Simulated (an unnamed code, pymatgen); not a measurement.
**Powder pattern of MgBe3S4**

Space group Pm (no. 6), a = 5.8866 Å, b = 3.5600 Å, c = 6.2980 Å, β = 90.04°.

| site | atom | x | y | z |
| --- | --- | --- | --- | --- |
| 1a | S | 0.6365 | 0 | 0.6957 |
| 1b | S | 0.6432 | 1/2 | 0.1352 |
| 1b | S | 0.1336 | 1/2 | 0.8363 |
| 1a | S | 0.0871 | 0 | 0.3400 |
| 1a | Mg | 0.4970 | 0 | 0.3395 |
| 1a | Be | 0.9994 | 0 | 0.6784 |
| 1b | Be | 0.9957 | 1/2 | 0.1622 |
| 1b | Be | 0.5035 | 1/2 | 0.8357 |

The structure is made up (other elements in a known structure type) and was relaxed with DFT (PBE) in that symmetry; it need not be stable.

Q: Which lines appear with X-rays of λ = 0.6887 Å between 2° and 17°, and how strong are they (lines of intensity 2 or more; isotropic B of 1.81 Å² (S), 2.02 Å² (Mg) and 2.02 Å² (Be))?

```
2θ (°)   d (Å)      I     hkl
 6.269  6.2979    2.1     001
 6.707  5.8866    5.3     100
11.102  3.5600    3.0     010
12.556  3.1490   43.3     002
12.759  3.0991  100.0     011
12.981  3.0462    2.5     110
13.437  2.9433   90.2     200
14.244  2.7775   32.0  1 0 -2
14.252  2.7758   35.1     102
14.425  2.7427   69.0  1 1 -1
14.429  2.7419   60.4     111
14.836  2.6672    5.7  2 0 -1
14.844  2.6657    7.3     201
16.790  2.3587    9.2     012
```

The strongest lines are 011 at 12.76°, 200 at 13.44° and 1 1 -1 at 14.43°. Calculated with pymatgen: kinematic powder X-ray diffraction, neutral independent atoms without anomalous dispersion, Lorentz-polarisation factor of an unpolarised beam without monochromator.

Intensity goes as |F|² × multiplicity × Lorentz-polarisation factor, with F = Σ f exp(−B s²) × Σ exp 2πi(hx + ky + lz) over the elements, s = sin θ/λ (f in electrons):

| hkl | s (Å⁻¹) | S: f·T × phase sum | Mg: f·T × phase sum | Be: f·T × phase sum | abs F | m | LP | I |
| --- | --- | --- | --- | --- | --- | --- | --- | --- |
| 011 | 0.161 | 11.67 × (-2.05+0.01i) | 8.85 × (-0.53+0.85i) | 2.24 × (-1.47-0.89i) | 32.4 | 4 | 159.0 | 100.0 |
| 002 | 0.159 | 11.76 × (-1.80-0.17i) | 8.90 × (-0.43-0.90i) | 2.26 × (-1.55+0.80i) | 29.6 | 2 | 164.3 | 43.3 |
| 111 | 0.182 | 10.93 × (-2.55+2.48i) | 8.41 × (0.52-0.86i) | 2.04 × (-0.45-2.58i) | 28.5 | 4 | 123.9 | 60.4 |

For 011, |F| is 52 % of what all atoms in phase would give; for 111 it is 49 %.

Give the powder pattern for neutrons of λ = 1.909 Å, 2θ from 10° to 50° (lines of intensity 1 or more; no thermal factor).

| 2θ (°) | d (Å) | I | hkl |
| --- | --- | --- | --- |
| 17.434 | 6.2979 | 7.9 | 001 |
| 18.663 | 5.8866 | 4.5 | 100 |
| 25.638 | 4.3020 | 2.9 | 1 0 -1 |
| 25.657 | 4.2990 | 1.1 | 101 |
| 35.290 | 3.1490 | 46.2 | 002 |
| 35.876 | 3.0991 | 97.3 | 011 |
| 36.521 | 3.0462 | 1.9 | 110 |
| 37.846 | 2.9433 | 100.0 | 200 |
| 40.200 | 2.7775 | 38.0 | 1 0 -2 |
| 40.225 | 2.7758 | 34.4 | 102 |
| 40.732 | 2.7427 | 71.0 | 1 1 -1 |
| 40.744 | 2.7419 | 70.5 | 111 |

The strongest lines are 200 at 37.85°, 011 at 35.88° and 1 1 -1 at 40.73°. Calculated with pymatgen: kinematic powder neutron diffraction, constant wavelength, bound coherent scattering lengths of natural elements, Lorentz factor 1/(sin² θ cos θ), nuclear scattering alone.

Intensity goes as |F|² × multiplicity × Lorentz factor, with F = Σ b exp(−B s²) × Σ exp 2πi(hx + ky + lz) over the elements, s = sin θ/λ (b in fm):

| hkl | s (Å⁻¹) | S: b·T × phase sum | Mg: b·T × phase sum | Be: b·T × phase sum | abs F | m | L | I |
| --- | --- | --- | --- | --- | --- | --- | --- | --- |
| 200 | 0.170 | 2.85 × (-0.02+3.85i) | 5.38 × (1.00-0.04i) | 7.79 × (3.00-0.02i) | 30.6 | 2 | 10.1 | 100.0 |
| 102 | 0.180 | 2.85 × (2.29-2.27i) | 5.38 × (0.45+0.89i) | 7.79 × (-0.59+2.58i) | 18.9 | 2 | 9.0 | 34.4 |
| 1 0 -2 | 0.180 | 2.85 × (-2.47+2.51i) | 5.38 × (0.41-0.91i) | 7.79 × (-0.61-2.53i) | 19.9 | 2 | 9.0 | 38.0 |

For 200, |F| is 76 % of what all atoms in phase would give; for 102 it is 47 %.

Scattering powers: S Z = 16, b = 2.847 fm, Mg Z = 12, b = 5.375 fm and Be Z = 4, b = 7.79 fm.

Wall times of the underlying runs (MgBe3S4), all on 4 threads of AMD EPYC 9B45 (Zen 5), shared host:

| program | run | level | atoms | k-mesh | cutoff | wall time |
| --- | --- | --- | --- | --- | --- | --- |
| pymatgen | X-ray powder pattern | – | – | – | – | 1.5 s |
| pymatgen | neutron powder pattern | – | – | – | – | 0.76 s |
| unnamed code | cell relaxation | PBE | 8 | 5×7×4 | 420 eV | 7.1 s |

[Logs are printed without paths, hosts, clocks, repeated set-up lines and the standing remarks that a program may print on its own settings, such as how far it seeks lower states.]

[A formula made up here can match a known compound.]
